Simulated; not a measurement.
# Sr2CuTe2Cl: complex band structure

A new crystal, Sr2CuTe2Cl: structure, gap and complex bands. It is built by putting Te for O, Sr for Ba in the Ba2CuClO2 structure of space group R-3m, with the volume rescaled by atomic radii. The parent structure comes from the Materials Project.

Program: an electronic-structure code. Level of theory: r2SCAN DFT, plane waves, PAW files, in the first sound run; inputs show where later runs differ. Results are calculated unless marked as measured.

The structure was built from a prototype and need not be the compound's stable phase.

### 1. Starting point

The structure is trigonal, space group R-3m (No. 166). Conventional cell: a = 4.551 Å, b = 4.551 Å, c = 30.292 Å, α = 90.00°, β = 90.00°, γ = 120.00°. Nearest to Sr lie 3 Te at 2.74 Å and 3 Cl at 3.54 Å. Cu has 2 Te at 1.91 Å nearest. Nearest to Cl lie 6 Sr at 3.54 Å. Te has 1 Cu at 1.91 Å and 3 Sr at 2.74 Å nearest. It derives from Ba2CuClO2. Te for O, Sr for Ba in the Ba2CuClO2 structure of space group R-3m. Farther neighbours and most contacts between anions are not listed.

### 2. Cell and atoms at rest

The substituted atoms don't fit the parent's cell, so cell and atoms relax together. A small smearing keeps the run stable in case the gap closes on the way.

Contents of input.yaml:

```yaml
crystal:
  lattice:
    - [2.275323193, 1.313658458, 10.0974070157]
    - [-2.275323193, 1.313658458, 10.0974070157]
    - [0.0, -2.6273169159, 10.0974070157]
  atoms:
    - { symbol: Sr, position: [0.254866, 0.254866, 0.254866] }
    - { symbol: Sr, position: [0.745134, 0.745134, 0.745134] }
    - { symbol: Cu, position: [0.5, 0.5, 0.5] }
    - { symbol: Cl, position: [0.0, 0.0, 0.0] }
    - { symbol: Te, position: [0.436984, 0.436984, 0.436984] }
    - { symbol: Te, position: [0.563016, 0.563016, 0.563016] }
kpoints:
  mp_grid: { grid: [6, 6, 6] }
scf:
  occupations: { method: gaussian, width: 0.03 }
hamiltonian:
  xc: r2scan
output:
  forces: true
  stress: true
relax:
  f_tol: 0.02
  max_steps: 60
  cell: {}
```

Run with:

```console
dft run input.yaml --threads 2 --pin off --max-ram 4096MiB --backend cpu --events-out ev --progress --plain --runs-dir out
```

Numbers of over 12 decimals in the logs are rounded to 6 here.

Output:

```text
basis.fft_grid_basis auto: the FFT boxes are laid along the combinations [[1, 0, -1], [0, 1, -1], [0, 0, 1]] of the cell's own vectors, 4.551, 4.551 and 10.434 Å long. The dense box has 36×36×80 points. Along the cell's own vectors, as sized, it would have 80×80×80, 4.94 times as many. Of the 12 symmetry operations that the crystal satisfies within crystal.symmetry.tolerance (time reversal apart; of a slab, those tha [...]
Engine: dft, aarch64-unknown-linux-gnu
Pseudopotentials: kind: paw
Pseudopotential: Sr, paw, valence charge 10, recommended cutoff 500 eV (meta_gga), Sr.paw
Pseudopotential: Cu, paw, valence charge 19, recommended cutoff 500 eV (meta_gga), Cu.paw
Pseudopotential: Cl, paw, valence charge 7, recommended cutoff 500 eV (meta_gga), Cl.paw
Pseudopotential: Te, paw, valence charge 16, recommended cutoff 500 eV (meta_gga), Te.paw
Functional definition: r2SCAN
  parameter k0 = 0.174
  parameter k1 = 0.065
  parameter a1 = 4.9479
  exchange = r2scan_x(k0 = k0, k1 = k1, a1 = a1)
  correlation = r2scan_c
Crystal: 6 atoms, lattice volume = 181.087 Å³
Basis set: ecut = 500 eV, 4597 PW (Γ), FFT grids on a1−a3, a2−a3, a3, exchange–correlation on 144×144×320 points (64 copies of the dense FFT grid, shifted against one another)
Bands: 47, of which v1, the nominal top of the filled ones, is band 39 counted from 1 (38 counted from 0)
Symmetry: 12 space group operations
Space group: R-3m (ITA 166), of the structure as read, at distance tolerance 5.7e-5 Å
k-points: 32 of 216
Non-local potential: Sr, projectors of the file, l = 0: 3, l = 1: 2, l = 2: 2
Non-local potential: Cu, projectors of the file, l = 0: 3, l = 1: 2, l = 2: 3, l = 3: 1
Non-local potential: Cl, projectors of the file, l = 0: 2, l = 1: 2, l = 2: 2
Non-local potential: Te, projectors of the file, l = 0: 2, l = 1: 2, l = 2: 2, l = 3: 2
PAW form: soft (Blöchl's): semilocal exchange-correlation on the pseudo side does not see the compensation charge
PAW frozen core: Sr, regenerated for the run's functional (the file was generated under x = pbe(κ = 0.804, μ = 0.219515), c = pbe(β = 0.066725))
PAW frozen core: Cu, regenerated for the run's functional (the file was generated under x = pbe(κ = 0.804, μ = 0.219515), c = pbe(β = 0.066725))
PAW frozen core: Cl, regenerated for the run's functional (the file was generated under x = pbe(κ = 0.804, μ = 0.219515), c = pbe(β = 0.066725))
PAW frozen core: Te, regenerated for the run's functional (the file was generated under x = pbe(κ = 0.804, μ = 0.219515), c = pbe(β = 0.066725))
PAW one-centre angular grid: Sr, 302 points (default); XC on 160 Gauss nodes
PAW one-centre angular grid: Cu, 590 points (default); XC on 160 Gauss nodes
PAW one-centre angular grid: Cl, 302 points (default); XC on 160 Gauss nodes
PAW one-centre angular grid: Te, 590 points (default); XC on 160 Gauss nodes
Initial density: superposition of atomic densities (neutral atoms: chi_scale 0, normalization atom), corrected by the library's trained network
Initial wavefunctions: pseudopotential atomic-orbital guess
Functional: x = r2scan, c = r2scan; τ floored in thin density (d = 2e-4 eV/Å³)
SCF iter   1: F=—  HF=-28814.163167 eV  |F-HF|=—  |Δ(HF+E_count)|=         —  Δρ=1.47e-2  dr2=4.76e-1  dr2_τ=7.02e-2  ethr=1.77e-3  ⟨swp⟩=10.7  Hψ=8124  notcnv=0  defer=3
preconditioner: auto → Resta (q_TF=auto, 2.371 Å⁻¹)  ε∞=3.2  [insulator: Δε(μ)=2.744 eV  Ē_g=12.566 eV  σ=0.030 eV  W_gap=1.00  n_scr=42 (ndim 8)  ℏωp=18.7 eV  f_vac=0.121  D(μ)=0.00/eV (n_scr^D=0)  ε∞_Penn≈3.2]
SCF iter   2: F=—  HF=-28814.305044 eV  |F-HF|=—  |Δ(HF+E_count)|=   1.42e-1  Δρ=1.08e-2  dr2=1.25e-1  dr2_τ=2.49e-3  ethr=6.10e-4  ⟨swp⟩=3.7  Hψ=3419  notcnv=0  defer=75
SCF iter   3: F=—  HF=-28814.260810 eV  |F-HF|=—  |Δ(HF+E_count)|=   4.42e-2  Δρ=3.42e-3  dr2=2.09e-2  dr2_τ=4.12e-4  ethr=1.60e-4  ⟨swp⟩=2.9  Hψ=3152  notcnv=0  defer=58
automatic band count: iteration 3 solves 46 bands in place of 47: the levels show a gap, and the empty bands left out lie too high to hold charge; the band table lists the bands solved (type scf.n_extra_bands for more)
SCF iter   4: F=—  HF=-28814.259271 eV  |F-HF|=—  |Δ(HF+E_count)|=   1.54e-3  Δρ=9.41e-4  dr2=1.50e-3  dr2_τ=7.93e-5  ethr=2.68e-5  ⟨swp⟩=3.0  Hψ=2249  notcnv=0  defer=26
automatic band count: iteration 4 solves 45 bands in place of 46: the levels show a gap, and the empty bands left out lie too high to hold charge; the band table lists the bands solved (type scf.n_extra_bands for more)
SCF iter   5: F=—  HF=-28814.259631 eV  |F-HF|=—  |Δ(HF+E_count)|=   3.60e-4  Δρ=2.45e-4  dr2=1.01e-4  dr2_τ=5.57e-6  ethr=1.92e-6  ⟨swp⟩=2.2  Hψ=2159  notcnv=0  defer=26
SCF iter   6: F=—  HF=-28814.259704 eV  |F-HF|=—  |Δ(HF+E_count)|=   7.24e-5  Δρ=6.38e-5  dr2=9.12e-6  dr2_τ=5.73e-7  ethr=1.30e-7  ⟨swp⟩=2.4  Hψ=2454  notcnv=0  defer=26
SCF iter   7: F=—  HF=-28814.259546 eV  |F-HF|=—  |Δ(HF+E_count)|=   1.58e-4  Δρ=1.49e-5  dr2=5.72e-7  dr2_τ=1.56e-8  ethr=1.17e-8  ⟨swp⟩=2.0  Hψ=2057  notcnv=0  defer=26
SCF iter   8: F=-28814.259546 eV  HF=-28814.259546 eV  |F-HF|=9.56e-9  |Δ(HF+E_count)|=   2.77e-7  Δρ=5.45e-6  dr2=5.07e-8  dr2_τ=1.21e-9  ethr=1.28e-10  ⟨swp⟩=6.0  Hψ=6420  notcnv=0
SCF 1 converged in 8 iterations: F = -28814.259546 eV  dr2 = 5.07e-8
  greatest PAW one-centre occupation: 1.000 electrons in one spin orbital (limit 2), on the Cu atom at site 2 (counted from 0), in its partial waves of l = 0
relax step   1: F+E_penalty+E_count = -28814.25954616 eV  Δ(F+E_penalty+E_count) = +0.000e0 eV  max|allowed force component| = 1.190e1 eV/Å  Δτ_max = 0.0000 Å  P = +30.780 GPa  Ω = 181.087 Å³  (8 SCF iters, dr2 threshold 1.00e-7 eV, accepted)
Crystal: 6 atoms, lattice volume = 200.063 Å³
Basis set: ecut = 500 eV, 5121 PW (Γ), FFT grids on a1−a3, a2−a3, a3, exchange–correlation on 144×144×320 points (64 copies of the dense FFT grid, shifted against one another)
Initial density: handed on by an earlier stage of this run
Initial wavefunctions: those handed on with the density
iter 1 solved again at ethr=1.54e-3 eV; its pass at ethr=3.10e-3 eV (dr2=1.20e0 eV) is discarded
SCF iter   1: F=—  HF=-28818.758580 eV  |F-HF|=—  |Δ(HF+E_count)|=         —  Δρ=1.75e-2  dr2=1.21e0  dr2_τ=3.10e0  ethr=1.54e-3  ⟨swp⟩=1.0  Hψ=7936  notcnv=0
automatic band count: iteration 1 solves 44 bands in place of 47: the levels show a gap, and the empty bands left out lie too high to hold charge; the band table lists the bands solved (type scf.n_extra_bands for more)
[...]
relax step  11: F+E_penalty+E_count = -28822.99310630 eV  Δ(F+E_penalty+E_count) = -1.283e-2 eV  max|allowed force component| = 7.214e-2 eV/Å  Δτ_max = 0.1063 Å  P = +0.082 GPa  Ω = 235.683 Å³  energy of the carried Pulay correction = -7.906e-3 eV  (9 SCF iters, dr2 threshold 5.52e-8 eV, accepted)
relax step  12: F+E_penalty+E_count = -28823.01421995 eV  Δ(F+E_penalty+E_count) = -2.111e-2 eV  max|allowed force component| = 2.007e-1 eV/Å  Δτ_max = 0.1089 Å  P = +0.272 GPa  Ω = 233.479 Å³  energy of the carried Pulay correction = -7.627e-3 eV  (8 SCF iters, dr2 threshold 3.25e-7 eV, accepted)
relax step  13: F+E_penalty+E_count = -28822.96069008 eV  Δ(F+E_penalty+E_count) = +5.353e-2 eV  max|allowed force component| = 3.192e-1 eV/Å  Δτ_max = 0.1371 Å  P = +0.456 GPa  Ω = 233.762 Å³  energy of the carried Pulay correction = -7.663e-3 eV  (8 SCF iters, dr2 threshold 6.00e-7 eV, rejected (line search))
relax step  14: F+E_penalty+E_count = -28823.01307878 eV  Δ(F+E_penalty+E_count) = +1.141e-3 eV  max|allowed force component| = 6.810e-2 eV/Å  Δτ_max = 0.0419 Å  P = -0.416 GPa  Ω = 237.993 Å³  energy of the carried Pulay correction = -8.196e-3 eV  (12 SCF iters, rejected (line search))
relax step  15: F+E_penalty+E_count = -28823.01921415 eV  Δ(F+E_penalty+E_count) = -4.994e-3 eV  max|allowed force component| = 2.363e-2 eV/Å  Δτ_max = 0.0204 Å  P = +0.081 GPa  Ω = 234.441 Å³  energy of the carried Pulay correction = -7.749e-3 eV  (11 SCF iters, accepted)
relax step  16: F+E_penalty+E_count = -28823.02226069 eV  Δ(F+E_penalty+E_count) = -3.047e-3 eV  max|allowed force component| = 1.803e-3 eV/Å  Δτ_max = 0.0296 Å  P = +0.017 GPa  Ω = 234.953 Å³  energy of the carried Pulay correction = -7.814e-3 eV  (8 SCF iters, dr2 threshold 5.07e-8 eV, accepted)
relax step  17: F+E_penalty+E_count = -28823.02237539 eV  Δ(F+E_penalty+E_count) = -1.147e-4 eV  max|allowed force component| = 3.888e-3 eV/Å  Δτ_max = 0.0093 Å  P = +0.016 GPa  Ω = 235.050 Å³  energy of the carried Pulay correction = -7.826e-3 eV  (10 SCF iters, accepted)
Basis set: ecut = 500 eV, 5957 PW (Γ), FFT grids on a1−a3, a2−a3, a3, exchange–correlation on 160×160×288 points (64 copies of the dense FFT grid, shifted against one another)
Initial wavefunctions: pseudopotential atomic-orbital guess (no wavefunctions were taken with the density)
iter 1 solved again at ethr=1.70e-6 eV; its pass at ethr=3.10e-3 eV (dr2=1.33e-3 eV) is discarded
SCF iter   1: F=—  HF=-28823.022502 eV  |F-HF|=—  |Δ(HF+E_count)|=         —  Δρ=8.49e-4  dr2=1.13e-4  dr2_τ=2.82e-4  ethr=1.70e-6  ⟨swp⟩=4.0  Hψ=12317  notcnv=0
preconditioner: auto → Resta (q_TF=auto, 2.270 Å⁻¹)  ε∞=3.0  [insulator: Δε(μ)=2.612 eV  Ē_g=11.480 eV  σ=0.030 eV  W_gap=1.00  n_scr=42 (ndim 8)  ℏωp=16.4 eV  f_vac=0.211  D(μ)=0.00/eV (n_scr^D=0)  ε∞_Penn≈3.0]
SCF iter   2: F=—  HF=-28823.026872 eV  |F-HF|=—  |Δ(HF+E_count)|=   4.37e-3  Δρ=4.96e-4  dr2=1.28e-4  dr2_τ=2.53e-4  ethr=1.45e-7  ⟨swp⟩=3.0  Hψ=3226  notcnv=0
SCF iter   3: F=—  HF=-28823.035043 eV  |F-HF|=—  |Δ(HF+E_count)|=   8.17e-3  Δρ=3.40e-4  dr2=1.37e-4  dr2_τ=2.98e-5  ethr=1.45e-7  ⟨swp⟩=3.0  Hψ=3226  notcnv=0
SCF iter   4: F=—  HF=-28823.035009 eV  |F-HF|=—  |Δ(HF+E_count)|=   3.33e-5  Δρ=4.46e-5  dr2=5.67e-6  dr2_τ=7.19e-7  ethr=1.45e-7  ⟨swp⟩=2.0  Hψ=2880  notcnv=0
SCF iter   5: F=—  HF=-28823.035125 eV  |F-HF|=—  |Δ(HF+E_count)|=   1.16e-4  Δρ=3.20e-5  dr2=2.04e-6  dr2_τ=5.88e-7  ethr=7.27e-9  ⟨swp⟩=2.0  Hψ=1743  notcnv=0
SCF iter   6: F=—  HF=-28823.035122 eV  |F-HF|=—  |Δ(HF+E_count)|=   3.17e-6  Δρ=6.64e-6  dr2=1.02e-7  dr2_τ=5.76e-9  ethr=2.62e-9  ⟨swp⟩=2.0  Hψ=2006  notcnv=0
SCF iter   7: F=—  HF=-28823.035122 eV  |F-HF|=—  |Δ(HF+E_count)|=   1.31e-7  Δρ=5.03e-6  dr2=4.09e-8  dr2_τ=1.52e-9  ethr=1.31e-10  ⟨swp⟩=2.0  Hψ=2534  notcnv=0
SCF iter   8: F=—  HF=-28823.035122 eV  |F-HF|=—  |Δ(HF+E_count)|=   3.95e-9  Δρ=4.38e-7  dr2=4.09e-10  dr2_τ=6.17e-11  ethr=5.25e-11  ⟨swp⟩=2.0  Hψ=2016  notcnv=0
SCF iter   9: F=—  HF=-28823.035122 eV  |F-HF|=—  |Δ(HF+E_count)|=  4.62e-10  Δρ=1.66e-7  dr2=1.14e-10  dr2_τ=8.30e-12  ethr=1.00e-12  ⟨swp⟩=2.0  Hψ=2560  notcnv=0
SCF iter  10: F=-28823.035122 eV  HF=-28823.035122 eV  |F-HF|=1.09e-11  |Δ(HF+E_count)|=  2.18e-11  Δρ=6.42e-8  dr2=1.42e-11  dr2_τ=1.29e-12  ethr=1.00e-12  ⟨swp⟩=5.1  Hψ=5984  notcnv=0
SCF 18 converged in 10 iterations: F = -28823.035122 eV  dr2 = 1.42e-11
relax step  18: F+E_penalty+E_count = -28823.03512238 eV  Δ(F+E_penalty+E_count) = -1.275e-2 eV  max|allowed force component| = 2.990e-3 eV/Å  Δτ_max = 0.0000 Å  P = +0.037 GPa  Ω = 235.050 Å³  stress off target by 4.54e-2 GPa  SCF on the basis re-selected at this cell (its energy is not comparable with the rows above)  (10 SCF iters)
basis re-selected at this cell: Δ(F+E_penalty+E_count) = -1.275e-2 eV, ΔP = +0.021 GPa vs the last step (what re-selecting the basis moved, of the pressure what is left beyond the Pulay correction that the steps carried, after the strain that the cell walked since its last selection, with what the two solves' SCF thresholds leave and, on support functions, any second-order correction that the steps lacked; it is no measure of the basis error at this ecutwfc). The dense FFT grid was sized anew with the basis: this SCF ran on 40×40×72 points, the steps before it on 36×36×80, so part of this shift can come from that change (see relax.cell in the input reference). [rest of the remark cut]
SCF converged after 10 iterations
Free energy (F): -28823.035122 eV
Harris-Foulkes:  -28823.035122 eV  (|F-HF|=1.09e-11)
Internal energy: -28823.035122 eV  (E = F + TS)
E sigma→0 (E₀):  -28823.035122 eV
Fermi energy:    5.465227 eV
--- Per-component energies (eV) ---
  E_band       = -1518.009789
  E_kinetic    = 1311.791704
  E_local      = -12215.424157  (includes V_loc(G=0)·N_el)
  E_nonlocal   = 218.728926
  E_hartree    = 5664.849033
  E_xc         = -743.412442
  E_vxc        = -835.106607  (∫ρ·V_xc dr)
  E_paw        = -17161.656840  (= ΣΔE_a)
  E_vpaw       = -1376.307471  (= ΣTr[D̂ρ^β])
  E_aug_tail   = 0.000122  (compensation charges beyond the density's cutoff)
  E_vtau       = 48.609933  (kinetic-family band-sum trace: ∫τ·v_τ [+ j·A + Jᵃ·Aᵃ] dr)
  E_ewald      = -5897.751592
  E_core_change = -0.159877  (= ΣΔE_core)
  E_smearing   = -0.000000  (= −TS)
  E_closure    = -0.000000  (closes the sum)
  Σ components = -28823.035122   (vs F -28823.035122, Δ=0.00e0)
--- Forces (eV/Å), atoms counted from 1 ---
  atom   1  Sr    -0.00000000    -0.00000000    -0.00166873
  atom   2  Sr     0.00000000     0.00000000     0.00166873
  atom   3  Cu     0.00000000     0.00000000     0.00000000
  atom   4  Cl    -0.00000000     0.00000000     0.00000000
  atom   5  Te     0.00000000     0.00000000     0.00299037
  atom   6  Te    -0.00000000    -0.00000000    -0.00299037
  max |Σ_I F_I| component: 1.86e-17 eV/Å
--- Stress (GPa, compression-positive) ---
        0.045420       0.000000      -0.000000
        0.000000       0.045420      -0.000000
       -0.000000      -0.000000       0.019349
  P = ⅓ Tr σ = 0.0367 GPa (0.367 kbar)
--- Relaxed structure (17 steps of the walk, 15 accepted, 1 SCFs on fresh bases) ---
  F+E_penalty+E_count = -28823.03512238 eV   max|allowed force component| = 2.990e-3 eV/Å   (the final SCF, on the basis selected at the relaxed cell)
  cell:  # Å, volume = 235.0499 Å³
    - [2.693882, 1.555313, 9.350018]
    - [-2.693882, 1.555313, 9.350018]
    - [0, -3.110627, 9.350018]
  atoms:
    - { symbol: Sr, position: [0.285357, 0.285357, 0.285357] }
    - { symbol: Sr, position: [0.714643, 0.714643, 0.714643] }
    - { symbol: Cu, position: [0.500000, 0.500000, 0.500000] }
    - { symbol: Cl, position: [9.162608305366188e-19, 9.162608305366188e-19, 9.162608305578345e-19] }
    - { symbol: Te, position: [0.414105, 0.414105, 0.414105] }
    - { symbol: Te, position: [0.585895, 0.585895, 0.585895] }
```

Run time: 5.5 min. Hardware: 2 threads of Arm Neoverse V2, shared host; peak memory 1.2 GiB; 11 min of CPU time.

Relaxation path:

```tsv
step	energy less that of the first step (eV)	largest force component (eV/Å)	pressure (GPa)	volume (Å³)
1	0.0000	11.8992	30.78	181.09
2	-5.7605	2.5313	13.56	200.06
3	-7.7064	1.4202	6.44	218.78
4	-8.4870	0.8438	2.49	230.20
5	-8.6617	0.6193	0.29	235.76
6	-8.6945	0.3031	0.21	237.60
7	-8.7092	0.0174	-0.20	241.44
8	-8.7129	0.0199	-0.12	240.29
9	-8.7180	0.0428	0.05	237.85
10	-8.7207	0.0297	0.08	237.08
11	-8.7336	0.0721	0.08	235.68
12	-8.7547	0.2007	0.27	233.48
13	-8.7011	0.3192	0.46	233.76
14	-8.7535	0.0681	-0.42	237.99
15	-8.7597	0.0236	0.08	234.44
16	-8.7627	0.0018	0.02	234.95
17	-8.7628	0.0039	0.02	235.05
18*	-8.7756	0.0030	0.04	235.05
```

Relaxation steps marked * repeat the geometry before them on a plane-wave basis chosen anew for their cell, so energy and pressure can jump there. Relaxation steps 13, 14 were tried and not accepted.

The run keeps the 12 symmetry operations that it works with, so distortions that break them were not tested.

```tsv
cell as run	before	after	change
a (Å)	10.434	9.854	-5.6 %
b (Å)	10.434	9.854	-5.6 %
c (Å)	10.434	9.854	-5.6 %
α (°)	25.19	31.73	+26.0 %
β (°)	25.19	31.73	+26.0 %
γ (°)	25.19	31.73	+26.0 %
volume (Å³/atom)	30.18	39.17	+29.8 %
```

The atoms that moved most (Å, as changes of fractional coordinates times the final cell):

```tsv
atom	dx	dy	dz	length
Sr1	0.000	0.000	0.855	0.855
Sr2	0.000	0.000	-0.855	0.855
Te6	0.000	0.000	0.642	0.642
Te5	0.000	0.000	-0.642	0.642
```

Final coordinates:

```cif
data_structure
_symmetry_space_group_name_H-M 'P 1'
_symmetry_Int_Tables_number 1
_cell_length_a 9.8539
_cell_length_b 9.8539
_cell_length_c 9.8539
_cell_angle_alpha 31.731
_cell_angle_beta 31.731
_cell_angle_gamma 31.731
_cell_volume 235.05
loop_
_atom_site_label
_atom_site_type_symbol
_atom_site_fract_x
_atom_site_fract_y
_atom_site_fract_z
_atom_site_occupancy
Sr1 Sr 0.28536 0.28536 0.28536 1
Sr2 Sr 0.71464 0.71464 0.71464 1
Cu3 Cu 0.50000 0.50000 0.50000 1
Cl4 Cl 0.00000 0.00000 0.00000 1
Te5 Te 0.41411 0.41411 0.41411 1
Te6 Te 0.58589 0.58589 0.58589 1
```

This step gave:

| Property | Result |
| --- | --- |
| free energy | -28823.0351 eV |
| Fermi energy | 5.465 eV |
| pressure | 0.03673 GPa |

The largest force component on a free atom ends at 0.0030 eV/Å.

[end of part 1 of 2]

[Logs are printed without paths, hosts, clocks, repeated set-up lines and the standing remarks that a program may print on its own settings, such as how far it seeks lower states.]

[Hosts, paths, dates, database ids (printed as entryN), source tags and the programs' standing remarks are cut or masked in the printed files.]

[New means built here by substitution; the compound itself may be known and measured.]
